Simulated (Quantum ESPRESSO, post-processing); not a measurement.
# 1T-SnSSe, 1 layer, stepped through biaxial strain, part 7 of 7

Wanted: a table for 1T-SnSSe, 1 layer against biaxial strain, and what can be fitted to it.

Quantum ESPRESSO 7.5; plane-wave DFT, PBE, GBRV ultrasoft pseudopotentials.

So far. Step 9 (Relaxing the ions, 3 %): The relaxation lowers the energy by 4 meV an atom.

**11. Relaxing the ions, 4 %**

m8.relax.in reads:

```
&control
  prefix = 'm8.relax'
  outdir = './out'
  pseudo_dir = './pseudo'
  nstep = 40
  forc_conv_thr = 0.0003
  calculation = 'relax'
  tstress = .true.
/
&system
  ibrav = 0
  nat = 3
  ntyp = 3
  ecutwfc = 50
  ecutrho = 250
  occupations = 'smearing'
  smearing = 'fd'
  degauss = 0.002
/
&electrons
  conv_thr = 1e-09
  mixing_beta = 0.4
  electron_maxstep = 120
  mixing_mode = 'plain'
/
&ions
/
ATOMIC_SPECIES
  Se  78.9710  se_pbe_v1.uspp.F.UPF
  Sn  118.7100  sn_pbe_v1.4.uspp.F.UPF
  S   32.0600  s_pbe_v1.4.uspp.F.UPF
CELL_PARAMETERS angstrom
  3.91236334424000 0.00000000000000 0.00000000000000
  -1.95618167160000 3.38820604512000 0.00000000000000
  0.00000000000000 0.00000000000000 17.04787102000000
ATOMIC_POSITIONS crystal
  Se  0.666666666700 0.333333333300 0.410376054200
  Sn  0.000000000000 0.000000000000 0.505617380500
  S   0.333333333300 0.666666666700 0.591603309700
K_POINTS automatic
  12 12 1 0 0 0
```

Launch:

```
> OMP_NUM_THREADS=1 mpirun -n 4 pw.x -nk 4 -in m8.relax.in > m8.relax.out
```

The log of the run:

```text
[banner, memory and clock lines left out]
Program PWSCF v.7.5 starts
[...]
Message from routine setup:
[...]
number of electrons       =        26.00
     number of Kohn-Sham states=           17
     kinetic-energy cutoff     =      50.0000  Ry
     charge density cutoff     =     250.0000  Ry
[...]
number of k points=    19  Fermi-Dirac smearing, width (Ry)=  0.0020
[...]
Dense  grid:   101929 G-vectors     FFT dimensions: (  40,  40, 180)
[...]
negative rho (up, down):  1.607E-04 0.000E+00
     Starting wfcs are   17 randomized atomic wfcs
[...]
negative rho (up, down):  5.033E-05 0.000E+00
[...]
estimated scf accuracy    <       0.53240842 Ry
[...]
negative rho (up, down):  9.934E-05 0.000E+00
[...]
estimated scf accuracy    <       0.09376952 Ry
[...]
negative rho (up, down):  1.435E-04 0.000E+00
[...]
estimated scf accuracy    <       0.03913130 Ry
[...]
negative rho (up, down):  1.795E-04 0.000E+00
[...]
estimated scf accuracy    <       0.02989115 Ry
[...]
negative rho (up, down):  2.248E-04 0.000E+00
[...]
estimated scf accuracy    <       0.00114763 Ry
[...]
negative rho (up, down):  2.350E-04 0.000E+00
[...]
estimated scf accuracy    <       0.00023601 Ry
[...]
negative rho (up, down):  2.416E-04 0.000E+00
[...]
estimated scf accuracy    <       0.00001122 Ry
[...]
negative rho (up, down):  2.439E-04 0.000E+00
[...]
estimated scf accuracy    <       0.00000832 Ry
[...]
negative rho (up, down):  2.451E-04 0.000E+00
[...]
estimated scf accuracy    <       0.00000131 Ry
[...]
negative rho (up, down):  2.459E-04 0.000E+00
[...]
estimated scf accuracy    <       0.00000037 Ry
[...]
negative rho (up, down):  2.463E-04 0.000E+00
[...]
estimated scf accuracy    <       0.00000010 Ry
[...]
negative rho (up, down):  2.466E-04 0.000E+00
[...]
estimated scf accuracy    <          8.9E-09 Ry
[...]
negative rho (up, down):  2.468E-04 0.000E+00
[...]
estimated scf accuracy    <          3.9E-09 Ry
[...]
negative rho (up, down):  2.470E-04 0.000E+00
[...]
the Fermi energy is    -1.7950 ev
!    total energy              =    -227.01453229 Ry
     estimated scf accuracy    <          2.3E-10 Ry
     smearing contrib. (-TS)   =      -0.00000000 Ry
     internal energy E=F+TS    =    -227.01453229 Ry
[...]
one-electron contribution =    -621.23079661 Ry
     hartree contribution      =     317.34698366 Ry
     xc contribution           =     -81.04163652 Ry
     ewald contribution        =     157.91091719 Ry
     convergence has been achieved in  14 iterations
     negative rho (up, down):  2.470E-04 0.000E+00
[...]
Total force =     0.022707     Total SCF correction =     0.000047
[...]
negative rho (up, down):  2.470E-04 0.000E+00
[...]
negative rho (up, down):  2.497E-04 0.000E+00
[...]
negative rho (up, down):  2.482E-04 0.000E+00
[...]
estimated scf accuracy    <       0.00000877 Ry
[...]
negative rho (up, down):  2.477E-04 0.000E+00
[...]
estimated scf accuracy    <       0.00000194 Ry
[...]
negative rho (up, down):  2.475E-04 0.000E+00
[...]
estimated scf accuracy    <       0.00000077 Ry
[...]
negative rho (up, down):  2.475E-04 0.000E+00
[...]
estimated scf accuracy    <       0.00000025 Ry
[...]
negative rho (up, down):  2.474E-04 0.000E+00
[...]
estimated scf accuracy    <       0.00000002 Ry
[...]
negative rho (up, down):  2.474E-04 0.000E+00
[...]
estimated scf accuracy    <          3.6E-09 Ry
[...]
negative rho (up, down):  2.474E-04 0.000E+00
[...]
estimated scf accuracy    <          2.7E-09 Ry
[...]
negative rho (up, down):  2.475E-04 0.000E+00
[...]
the Fermi energy is    -1.7992 ev
!    total energy              =    -227.01500555 Ry
     estimated scf accuracy    <          2.8E-11 Ry
     smearing contrib. (-TS)   =      -0.00000000 Ry
     internal energy E=F+TS    =    -227.01500555 Ry
[...]
one-electron contribution =    -622.56336436 Ry
     hartree contribution      =     318.00976747 Ry
     xc contribution           =     -81.04927211 Ry
     ewald contribution        =     158.58786346 Ry
     convergence has been achieved in   8 iterations
     negative rho (up, down):  2.475E-04 0.000E+00
[...]
Total force =     0.018973     Total SCF correction =     0.000009
[...]
negative rho (up, down):  2.475E-04 0.000E+00
[...]
WARNING: bfgs curvature condition failed, Theta= 0.958
[...]
negative rho (up, down):  2.504E-04 0.000E+00
[...]
negative rho (up, down):  2.487E-04 0.000E+00
[...]
estimated scf accuracy    <       0.00001081 Ry
[...]
negative rho (up, down):  2.482E-04 0.000E+00
[...]
estimated scf accuracy    <       0.00000236 Ry
[...]
negative rho (up, down):  2.480E-04 0.000E+00
[...]
estimated scf accuracy    <       0.00000020 Ry
[...]
negative rho (up, down):  2.480E-04 0.000E+00
[...]
estimated scf accuracy    <       0.00000006 Ry
[...]
negative rho (up, down):  2.480E-04 0.000E+00
[...]
estimated scf accuracy    <       0.00000008 Ry
[...]
negative rho (up, down):  2.480E-04 0.000E+00
[...]
estimated scf accuracy    <          3.4E-09 Ry
[...]
negative rho (up, down):  2.480E-04 0.000E+00
[...]
estimated scf accuracy    <          1.2E-09 Ry
[...]
negative rho (up, down):  2.480E-04 0.000E+00
[...]
the Fermi energy is    -1.8044 ev
!    total energy              =    -227.01543210 Ry
     estimated scf accuracy    <          1.6E-11 Ry
     smearing contrib. (-TS)   =      -0.00000000 Ry
     internal energy E=F+TS    =    -227.01543210 Ry
[...]
one-electron contribution =    -624.04494927 Ry
     hartree contribution      =     318.74674045 Ry
     xc contribution           =     -81.05779441 Ry
     ewald contribution        =     159.34057114 Ry
     convergence has been achieved in   8 iterations
     negative rho (up, down):  2.480E-04 0.000E+00
[...]
Total force =     0.014818     Total SCF correction =     0.000014
[...]
negative rho (up, down):  2.480E-04 0.000E+00
[...]
negative rho (up, down):  2.533E-04 0.000E+00
[...]
negative rho (up, down):  2.500E-04 0.000E+00
[...]
estimated scf accuracy    <       0.00002523 Ry
[...]
negative rho (up, down):  2.490E-04 0.000E+00
[...]
estimated scf accuracy    <       0.00000544 Ry
[...]
negative rho (up, down):  2.488E-04 0.000E+00
[...]
estimated scf accuracy    <       0.00000148 Ry
[...]
negative rho (up, down):  2.489E-04 0.000E+00
[...]
estimated scf accuracy    <       0.00000078 Ry
[...]
negative rho (up, down):  2.489E-04 0.000E+00
[...]
estimated scf accuracy    <       0.00000005 Ry
[...]
negative rho (up, down):  2.490E-04 0.000E+00
[...]
estimated scf accuracy    <          9.0E-09 Ry
[...]
negative rho (up, down):  2.491E-04 0.000E+00
[...]
estimated scf accuracy    <          2.7E-09 Ry
[...]
negative rho (up, down):  2.491E-04 0.000E+00
[...]
estimated scf accuracy    <          6.8E-11 Ry
[...]
negative rho (up, down):  2.491E-04 0.000E+00
[...]
estimated scf accuracy    <          4.8E-11 Ry
[...]
negative rho (up, down):  2.492E-04 0.000E+00
[...]
the Fermi energy is    -1.8056 ev
!    total energy              =    -227.01587731 Ry
     estimated scf accuracy    <          1.1E-11 Ry
     smearing contrib. (-TS)   =      -0.00000000 Ry
     internal energy E=F+TS    =    -227.01587731 Ry
[...]
one-electron contribution =    -626.28755209 Ry
     hartree contribution      =     319.86227033 Ry
     xc contribution           =     -81.07078208 Ry
     ewald contribution        =     160.48018653 Ry
     convergence has been achieved in  10 iterations
     negative rho (up, down):  2.492E-04 0.000E+00
[...]
Total force =     0.008482     Total SCF correction =     0.000008
[...]
negative rho (up, down):  2.492E-04 0.000E+00
[...]
negative rho (up, down):  2.569E-04 0.000E+00
[...]
negative rho (up, down):  2.516E-04 0.000E+00
[...]
estimated scf accuracy    <       0.00004516 Ry
[...]
negative rho (up, down):  2.502E-04 0.000E+00
[...]
estimated scf accuracy    <       0.00001063 Ry
[...]
negative rho (up, down):  2.502E-04 0.000E+00
[...]
estimated scf accuracy    <       0.00000917 Ry
[...]
negative rho (up, down):  2.505E-04 0.000E+00
[...]
estimated scf accuracy    <       0.00000085 Ry
[...]
negative rho (up, down):  2.508E-04 0.000E+00
[...]
estimated scf accuracy    <       0.00000008 Ry
[...]
negative rho (up, down):  2.510E-04 0.000E+00
[...]
estimated scf accuracy    <       0.00000001 Ry
[...]
negative rho (up, down):  2.511E-04 0.000E+00
[...]
estimated scf accuracy    <          1.9E-09 Ry
[...]
negative rho (up, down):  2.512E-04 0.000E+00
[...]
estimated scf accuracy    <          8.7E-11 Ry
[...]
negative rho (up, down):  2.513E-04 0.000E+00
[...]
estimated scf accuracy    <          1.0E-10 Ry
[...]
negative rho (up, down):  2.514E-04 0.000E+00
[...]
the Fermi energy is    -1.8031 ev
!    total energy              =    -227.01609125 Ry
     estimated scf accuracy    <          3.1E-12 Ry
     smearing contrib. (-TS)   =      -0.00000000 Ry
     internal energy E=F+TS    =    -227.01609125 Ry
[...]
one-electron contribution =    -629.27938069 Ry
     hartree contribution      =     321.35060997 Ry
     xc contribution           =     -81.08827091 Ry
     ewald contribution        =     162.00095038 Ry
     convergence has been achieved in  10 iterations
     negative rho (up, down):  2.514E-04 0.000E+00
[...]
Total force =     0.000669     Total SCF correction =     0.000006
[...]
negative rho (up, down):  2.514E-04 0.000E+00
[...]
negative rho (up, down):  2.513E-04 0.000E+00
[...]
negative rho (up, down):  2.513E-04 0.000E+00
[...]
estimated scf accuracy    <       0.00000004 Ry
[...]
negative rho (up, down):  2.513E-04 0.000E+00
[...]
estimated scf accuracy    <       0.00000007 Ry
[...]
negative rho (up, down):  2.513E-04 0.000E+00
[...]
estimated scf accuracy    <          3.2E-09 Ry
[...]
negative rho (up, down):  2.513E-04 0.000E+00
[...]
estimated scf accuracy    <          2.8E-10 Ry
[...]
negative rho (up, down):  2.513E-04 0.000E+00
[...]
estimated scf accuracy    <          4.2E-11 Ry
[...]
negative rho (up, down):  2.513E-04 0.000E+00
[...]
the Fermi energy is    -1.8039 ev
!    total energy              =    -227.01609162 Ry
     estimated scf accuracy    <          5.4E-12 Ry
     smearing contrib. (-TS)   =      -0.00000000 Ry
     internal energy E=F+TS    =    -227.01609162 Ry
[...]
one-electron contribution =    -629.24046738 Ry
     hartree contribution      =     321.33128130 Ry
     xc contribution           =     -81.08803141 Ry
     ewald contribution        =     161.98112586 Ry
     convergence has been achieved in   6 iterations
     negative rho (up, down):  2.513E-04 0.000E+00
[...]
Total force =     0.000377     Total SCF correction =     0.000014
[...]
negative rho (up, down):  2.513E-04 0.000E+00
[...]
negative rho (up, down):  2.512E-04 0.000E+00
[...]
negative rho (up, down):  2.512E-04 0.000E+00
[...]
estimated scf accuracy    <       0.00000007 Ry
[...]
negative rho (up, down):  2.512E-04 0.000E+00
[...]
estimated scf accuracy    <       0.00000014 Ry
[...]
negative rho (up, down):  2.512E-04 0.000E+00
[...]
estimated scf accuracy    <          2.7E-09 Ry
[...]
negative rho (up, down):  2.512E-04 0.000E+00
[...]
estimated scf accuracy    <          5.3E-10 Ry
[...]
negative rho (up, down):  2.512E-04 0.000E+00
[...]
estimated scf accuracy    <          5.6E-11 Ry
[...]
negative rho (up, down):  2.512E-04 0.000E+00
[...]
the Fermi energy is    -1.8046 ev
!    total energy              =    -227.01609178 Ry
     estimated scf accuracy    <          5.0E-12 Ry
     smearing contrib. (-TS)   =      -0.00000000 Ry
     internal energy E=F+TS    =    -227.01609178 Ry
[...]
one-electron contribution =    -629.23592324 Ry
     hartree contribution      =     321.32906535 Ry
     xc contribution           =     -81.08799023 Ry
     ewald contribution        =     161.97875634 Ry
     convergence has been achieved in   6 iterations
     negative rho (up, down):  2.512E-04 0.000E+00
[...]
Total force =     0.000019     Total SCF correction =     0.000016
[...]
negative rho (up, down):  2.512E-04 0.000E+00
[...]
```

Run time: 2.9 min. Hardware: 4 MPI ranks of Arm Neoverse V1, shared host; peak memory 0.74 GiB.

Step by step:

| step | energy less that of the first step (eV) | largest force (eV/Å) |
| --- | --- | --- |
| 1 | 0.0000 | 0.4265 |
| 2 | -0.0064 | 0.3525 |
| 3 | -0.0122 | 0.2719 |
| 4 | -0.0183 | 0.1574 |
| 5 | -0.0212 | 0.0138 |
| 6 | -0.0212 | 0.0079 |
| 7 | -0.0212 | 0.0004 |

The atoms that moved most (Å):

| atom | dx | dy | dz | length |
| --- | --- | --- | --- | --- |
| Se1 | 0.000 | 0.000 | 0.051 | 0.051 |
| S3 | 0.000 | 0.000 | -0.051 | 0.051 |

Final coordinates:

```cif
data_structure
_symmetry_space_group_name_H-M 'P 1'
_symmetry_Int_Tables_number 1
_cell_length_a 3.9124
_cell_length_b 3.9124
_cell_length_c 17.0479
_cell_angle_alpha 90.000
_cell_angle_beta 90.000
_cell_angle_gamma 120.000
_cell_volume 225.98
loop_
_atom_site_label
_atom_site_type_symbol
_atom_site_fract_x
_atom_site_fract_y
_atom_site_fract_z
_atom_site_occupancy
Se1 Se 0.66667 0.33333 0.41339 1
Sn2 Sn 0.00000 0.00000 0.50557 1
S3 S 0.33333 0.66667 0.58863 1
```

The relaxation lowers the energy by 7 meV an atom.

Read from the output:

| Property | Result |
| --- | --- |
| free energy | -3088.7113 eV |
| Fermi energy | -1.805 eV |

**12. SCF with pw.x, 4 %**

m8.scf.in reads:

```
&control
  prefix = 'm8.scf'
  outdir = './out'
  pseudo_dir = './pseudo'
  calculation = 'scf'
  tprnfor = .true.
  tefield = .true.
  dipfield = .true.
/
&system
  ibrav = 0
  nat = 3
  ntyp = 3
  ecutwfc = 40
  ecutrho = 200
  occupations = 'smearing'
  smearing = 'fd'
  degauss = 0.002
  edir = 3
  emaxpos = 0.97
  eopreg = 0.04
  eamp = 0.0
  nbnd = 17
/
&electrons
  conv_thr = 1e-09
  mixing_beta = 0.4
  electron_maxstep = 120
  mixing_mode = 'plain'
/
ATOMIC_SPECIES
  Se  78.9710  se_pbe_v1.uspp.F.UPF
  Sn  118.7100  sn_pbe_v1.4.uspp.F.UPF
  S   32.0600  s_pbe_v1.4.uspp.F.UPF
CELL_PARAMETERS angstrom
  3.91236334424000 0.00000000000000 0.00000000000000
  -1.95618167160000 3.38820604512000 0.00000000000000
  0.00000000000000 0.00000000000000 17.04787102000000
ATOMIC_POSITIONS crystal
  Se  0.666666666700 0.333333333300 0.413393976400
  Sn  0.000000000000 0.000000000000 0.505569078400
  S   0.333333333300 0.666666666700 0.588633689600
K_POINTS automatic
  12 12 1 0 0 0
```

Launch:

```
> OMP_NUM_THREADS=1 mpirun -n 4 pw.x -nk 4 -in m8.scf.in > m8.scf.out
```

The log of the run:

```text
[banner, memory and clock lines left out]
Program PWSCF v.7.5 starts
[...]
number of electrons       =        26.00
     number of Kohn-Sham states=           17
     kinetic-energy cutoff     =      40.0000  Ry
     charge density cutoff     =     200.0000  Ry
[...]
number of k points=    74  Fermi-Dirac smearing, width (Ry)=  0.0020
[...]
Dense  grid:    72769 G-vectors     FFT dimensions: (  36,  36, 150)
[...]
negative rho (up, down):  1.764E-04 0.000E+00
[...]
Starting wfcs are   17 randomized atomic wfcs
[...]
negative rho (up, down):  4.683E-05 0.000E+00
[...]
estimated scf accuracy    <       0.54713215 Ry
[...]
negative rho (up, down):  7.883E-05 0.000E+00
[...]
estimated scf accuracy    <       0.11930142 Ry
[...]
negative rho (up, down):  1.035E-04 0.000E+00
[...]
estimated scf accuracy    <       0.18933384 Ry
[...]
negative rho (up, down):  1.407E-04 0.000E+00
[...]
estimated scf accuracy    <       0.02026319 Ry
[...]
negative rho (up, down):  1.894E-04 0.000E+00
[...]
estimated scf accuracy    <       0.00141493 Ry
[...]
negative rho (up, down):  1.962E-04 0.000E+00
[...]
estimated scf accuracy    <       0.00026000 Ry
[...]
negative rho (up, down):  2.020E-04 0.000E+00
[...]
estimated scf accuracy    <       0.00001056 Ry
[...]
negative rho (up, down):  2.039E-04 0.000E+00
[...]
estimated scf accuracy    <       0.00000555 Ry
[...]
negative rho (up, down):  2.052E-04 0.000E+00
[...]
estimated scf accuracy    <       0.00000070 Ry
[...]
negative rho (up, down):  2.058E-04 0.000E+00
[...]
estimated scf accuracy    <       0.00000020 Ry
[...]
negative rho (up, down):  2.062E-04 0.000E+00
[...]
estimated scf accuracy    <          9.1E-09 Ry
[...]
negative rho (up, down):  2.064E-04 0.000E+00
[...]
Total length         30.9272 bohr
[...]
estimated scf accuracy    <          1.7E-09 Ry
[...]
negative rho (up, down):  2.068E-04 0.000E+00
[...]
Computed dipole along edir(3) :
        Dipole               -0.0467 Ry au,         -0.1187 Debye
        Dipole field         -0.0004 Ry au,
        Potential amp.        0.0238 Ry
        Total length         30.9272 bohr
[...]
the Fermi energy is    -1.8000 ev
!    total energy              =    -227.00963881 Ry
     estimated scf accuracy    <          9.4E-11 Ry
     smearing contrib. (-TS)   =      -0.00000000 Ry
     internal energy E=F+TS    =    -227.00963881 Ry
[...]
one-electron contribution =    -629.22758475 Ry
     hartree contribution      =     321.32859427 Ry
     xc contribution           =     -81.08942264 Ry
     ewald contribution        =     161.97875633 Ry
     electric field correction =       0.00001798 Ry
     convergence has been achieved in  13 iterations
     negative rho (up, down):  2.068E-04 0.000E+00
[...]
Total force =     0.000425     Total SCF correction =     0.000023
[...]
```

It took 63 s on 4 MPI ranks; peak memory 0.65 GiB.

Read from the output:

```
free energy                          : -3088.6235 eV
Fermi energy                         : -1.8 eV
dipole along the normal              : -0.02471 e·Å
valence top, on the run's zero       : -2.391 eV
conduction bottom, on the run's zero : -1.266 eV
gap by band count                    : 1.125 eV
```

**13. The series side by side**

The series in one table, energies over the lowest:

| biaxial strain | energy (eV) | gap along the path (eV) | upper vacuum level over the valence top of the mesh (eV) | lower vacuum level over that top (eV) |
| --- | --- | --- | --- | --- |
| -4 % | 0.1460 | 0.6229 | 5.822 | 5.474 |
| -3 % | 0.0870 | 0.7056 | 5.964 | 5.619 |
| -2 % | 0.0439 | 0.7821 | 6.098 | 5.756 |
| -1 % | 0.0157 | 0.8532 | 6.224 | 5.884 |
| 0 % | 0.0015 | 0.9174 | 6.34 | 6.004 |
| 1 % | 0.0000 | 0.9814 | 6.456 | 6.118 |
| 2 % | 0.0102 | 1.035 | 6.556 | 6.218 |
| 3 % | 0.0313 | 1.082 | 6.646 | 6.308 |
| 4 % | 0.0624 | 1.118 | 6.728 | 6.391 |

**14. A check by hand**

A parabola through the energies within ±2 % has E = 64.00 eV × ε² -0.832 eV × ε; for the curvature, over A = 12.256 Å² this is 64.00 × 1/12.256 × 16.02 = 84 N/m.

**15. What came out**

* C11 + C12: 84 N/m
* gap along the path, at -4 % and at 4 %: 0.62, 1.12 eV
* upper vacuum level over the valence top of the mesh, at -4 % and at 4 %: 5.82, 6.73 eV
* lower vacuum level over that top, at -4 % and at 4 %: 5.47, 6.39 eV

In words: The series holds 9 members; C11 + C12: 84 N/m (PBE, GBRV ultrasoft). The energy is lowest at +0.6 % strain. From -4 % to 4 % the gap along the path rises from 0.62 to 1.12 eV. From -4 % to 4 % the upper vacuum level over the valence top of the mesh rises from 5.82 to 6.73 eV. From -4 % to 4 % the lower vacuum level over that top rises from 5.47 to 6.39 eV. Semilocal gaps are too small; the 1×1 cell can't ripple over many cells under compression as a free sheet would. No spin-orbit coupling.

[Logs are printed without paths, hosts, clocks, repeated set-up lines and the standing remarks that a program may print on its own settings, such as how far it seeks lower states.]

[Hosts, paths, dates, database ids (printed as entryN), source tags and the programs' standing remarks are cut or masked in the printed files.]

[Maps of the electrostatic potential energy from the unnamed code leave out the sawtooth potential of an applied field or a dipole correction, so their vacuum need not be flat; planar profiles and work functions include it.]
